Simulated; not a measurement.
# SiS2 (1T monolayer): converging the G0W0 gap, part 2 of 2

Aim: see how the G0W0 gap of SiS2 (1T monolayer) on PBE moves with empty bands and screening cutoff, and what each rung costs.

G0W0 on PBE, plane waves, PAW; PAW set soft_1. Known limits of the many-body steps: not at the basis limit; coarse mesh for a sheet.

So far. Step 5 (957 empty bands, screening to 135 eV): Against the run with 6×6×1 mesh, 521 empty bands, screening to 90 eV, PAW set soft_1 files, the gap moves by +0.08 eV.

### Step 6. Changing the k mesh: 3×3×1 mesh, 242 empty bands, screening to 54 eV, PAW set soft_1 files

Only the mesh changes. It samples the long-range screening, which converges on its own terms. Bands and cutoff differ from the step before, so it is read against an earlier run that matches them.

Contents of input.yaml:

```yaml
crystal:
  lattice:
    - [3.3007335423, 0.0, 0.0]
    - [-1.6503667711, 2.8585190987, 0.0]
    - [0.0, 0.0, 28.5]
  atoms:
    - { symbol: Si, position: [0.0, 0.0, 0.5] }
    - { symbol: S, position: [0.3333333333, 0.6666666667, 0.5464422457] }
    - { symbol: S, position: [0.6666666667, 0.3333333333, 0.4535577543] }
  periodic: [true, true, false]
kpoints:
  mp_grid: { grid: [3, 3, 1] }
hamiltonian:
  xc: pbe
  pseudopotentials: { kind: paw, paw: { folder: soft_1 } }
scf:
  occupations: { method: fixed }
gw:
  n_empty_bands: 242
  ecut_chi: 54.0
  qp_bands: [v2, c2]
  qp_kpoints: band_edges
  screening: { model: contour_deformation }
```

Started as:

```bash
$ dft run input.yaml --threads 4 --pin off --max-ram 17510MiB --backend cpu --events-out ev --progress --plain --runs-dir out
```

Numbers of over 12 decimals in the logs are rounded to 6 here.

Log:

```text
[...]
Crystal: 3 atoms, lattice volume = 268.903 Å³
Basis set: ecut = 420 eV, 5363 PW (Γ)
Bands: 12, of which v1, the nominal top of the filled ones, is band 8 counted from 1 (7 counted from 0)
Symmetry: 12 space group operations
[...]
k-points: 3 of 9
[...]
0     9     -2.5570    -9.5309    -4.1937   -14.5903  0.7636    -1.6883    -1.6914  root
     0    10     -1.8492    -8.1083    -4.5501   -13.5151  0.7951    -0.9512    -0.9926  root
     1     7     -7.2025   -17.7361     2.5992   -14.7295  0.7426    -7.6136    -7.6099  root
     1     8     -6.7401   -18.4030     2.4406   -15.6720  0.7445    -7.0322    -7.0305  root
     1     9     -4.2848    -8.8771    -3.7325   -13.3779  0.7648    -3.5059    -3.5165  root
     1    10     -1.0670    -6.1316    -4.1738   -10.9505  0.7737    -0.4165    -0.4219  root
[key lines of the parts left out:]
SCF converged after 10 iterations
Free energy (F): -2441.078896 eV
Fermi energy:    -6.740142 eV
```

Elapsed: 8.2 s, on 4 threads of Arm Neoverse V1, shared host; peak memory 0.9 GiB; 30 s of CPU time.

This step gave:

* bands summed: 250
* plane waves in the screening matrix: 197
* G0W0 gap on the mesh: 3.514 eV
* k of the valence top: 0, 0.3333, 0
* k of the conduction bottom: 0, 0.3333, 0
* starting gap on the mesh: 2.455 eV
* least direct G0W0 gap on the computed points: 3.514 eV

Against the run with 6×6×1 mesh, 242 empty bands, screening to 54 eV, PAW set soft_1 files, the gap moves by +0.75 eV, while the start moved by +1.05 eV. A band edge is found at another k point on this mesh.

### Step 7. Changing the k mesh: 9×9×1 mesh, 242 empty bands, screening to 54 eV, PAW set soft_1 files

input.yaml, as its differences from that of step 6:

```diff
@@ -11,3 +11,3 @@
 kpoints:
-  mp_grid: { grid: [3, 3, 1] }
+  mp_grid: { grid: [9, 9, 1] }
 hamiltonian:
```

Log:

```text
[...]
Crystal: 3 atoms, lattice volume = 268.903 Å³
Basis set: ecut = 420 eV, 5363 PW (Γ)
Bands: 12, of which v1, the nominal top of the filled ones, is band 8 counted from 1 (7 counted from 0)
Symmetry: 12 space group operations
[...]
k-points: 12 of 81
[...]
1    10     -1.4201    -7.7950    -3.6888   -12.4436  0.7953    -0.4451    -0.4603  root
[...]
11     7     -7.4979   -17.8449     2.3840   -14.8088  0.7495    -8.1597    -8.1500  root
    11     8     -7.4979   -17.8449     2.3840   -14.8088  0.7495    -8.1597    -8.1500  root
    11     9     -3.3159    -9.3808    -3.4205   -13.8604  0.7733    -2.2351    -2.2567  root
    11    10      0.0770    -7.0723    -4.0767   -12.1779  0.7780     1.1327     1.1059  root
[key lines of the parts left out:]
SCF converged after 9 iterations
Free energy (F): -2441.596273 eV
Fermi energy:    -6.488097 eV
```

It took 82 s on 4 threads; peak memory 1.2 GiB; 5.3 min of CPU time.

Numbers from this step:

| Quantity | Value |
| --- | --- |
| bands summed | 250 |
| plane waves in the screening matrix | 197 |
| G0W0 gap on the mesh | 2.893 eV |
| k of the valence top | 0, 0.1111, 0 |
| k of the conduction bottom | 0, 0.4444, 0 |
| starting gap on the mesh | 1.494 eV |
| least direct G0W0 gap on the computed points | 3.507 eV |

Against the run with 3×3×1 mesh, 242 empty bands, screening to 54 eV, PAW set soft_1 files, the gap moves by −0.62 eV, while the start moved by −0.96 eV. A band edge is found at another k point on this mesh.

### Step 8. Convergence and cost

Times are wall times on 4 threads of Arm Neoverse V1, shared host, good to a factor of about two.

| mesh | files | frequency | bands summed | cutoff (eV) | start (eV) | G0W0 (eV) | time | host memory (GiB) |
| --- | --- | --- | --- | --- | --- | --- | --- | --- |
| 6×6×1 | PAW set soft_1 | contour deformation | 93 | 27 | 1.406 | 2.697 | 9.1 s | 0.54 |
| 6×6×1 | PAW set soft_1 | contour deformation | 250 | 54 | 1.406 | 2.766 | 34 s | 1.2 |
| 6×6×1 | PAW set soft_1 | contour deformation | 529 | 90 | 1.406 | 2.886 | 2.4 min | 2.8 |
| 6×6×1 | PAW set soft_1 | contour deformation | 965 | 135 | 1.406 | 2.970 | 10 min | 6.3 |
| 3×3×1 | PAW set soft_1 | contour deformation | 250 | 54 | 2.455 | 3.514 | 8.2 s | 0.90 |
| 9×9×1 | PAW set soft_1 | contour deformation | 250 | 54 | 1.494 | 2.893 | 82 s | 1.2 |

How the two edges are built up, in eV (the quasiparticle level is the starting level plus Σx plus Σc less Vxc):

| run | edge | start | Σx | Σc | Vxc | Z | QP |
| --- | --- | --- | --- | --- | --- | --- | --- |
| 93 bands | valence top | -6.48 | -18.34 | 2.22 | -16.00 | 0.78 | -6.60 |
| 93 bands | conduction bottom | -5.08 | -9.09 | -2.84 | -13.10 | 0.79 | -3.91 |
| 250 bands | valence top | -6.48 | -18.34 | 1.90 | -16.00 | 0.76 | -6.92 |
| 250 bands | conduction bottom | -5.08 | -9.09 | -3.09 | -13.10 | 0.78 | -4.16 |
| 529 bands | valence top | -6.48 | -18.34 | 1.61 | -16.00 | 0.76 | -7.21 |
| 529 bands | conduction bottom | -5.07 | -9.09 | -3.26 | -13.10 | 0.78 | -4.33 |
| 965 bands | valence top | -6.48 | -18.34 | 1.41 | -16.00 | 0.76 | -7.41 |
| 965 bands | conduction bottom | -5.08 | -9.09 | -3.37 | -13.10 | 0.78 | -4.44 |

### Step 9. What came out

| Property | Result |
| --- | --- |
| 93 bands, 27 eV | 2.697 eV |
| 250 bands, 54 eV | 2.766 eV |
| 529 bands, 90 eV | 2.886 eV |
| 965 bands, 135 eV | 2.970 eV |
| estimated limit in bands and cutoff | 3.07 eV |
| mesh and start | 6×6×1, PBE |

In words: A line in one over the bands through the two highest rungs gives 3.07 eV, +0.10 eV from the top rung; the pair below gives 2.99 eV, so the estimate is still climbing. The rungs stand 0.38 eV (93 bands), 0.31 eV (250 bands), 0.19 eV (529 bands) and 0.10 eV (965 bands) from it. From 93 to 965 bands the gap moves by +0.27 eV while the time grows 69-fold. Σc changes by −0.81 eV at the valence top and −0.53 eV at the conduction bottom, so the levels themselves move more than the gap between them. On the 3×3×1 mesh in place of 6×6×1 the gap differs by +0.75 eV, of which +1.05 eV is already in the start. On the 9×9×1 mesh in place of 6×6×1 the gap differs by +0.13 eV, of which +0.09 eV is already in the start. The mesh in the plane is coarse for a sheet; gap and any exciton binding can still move on denser ones.

[Paths, hosts, dates, memory and timing lines, banners, echoed tables and standing remarks are left out of the program output.]

[Logs are printed without paths, hosts, clocks, repeated set-up lines and the standing remarks that a program may print on its own settings, such as how far it seeks lower states.]

[Runs of the session that timed out or met a known fault of the program may be left out.]

[Cells called generated may have been cut or substituted from an entry of the Crystallography Open Database or the Materials Project.]

[Hosts, paths, dates, database ids (printed as entryN), source tags and the programs' standing remarks are cut or masked in the printed files.]
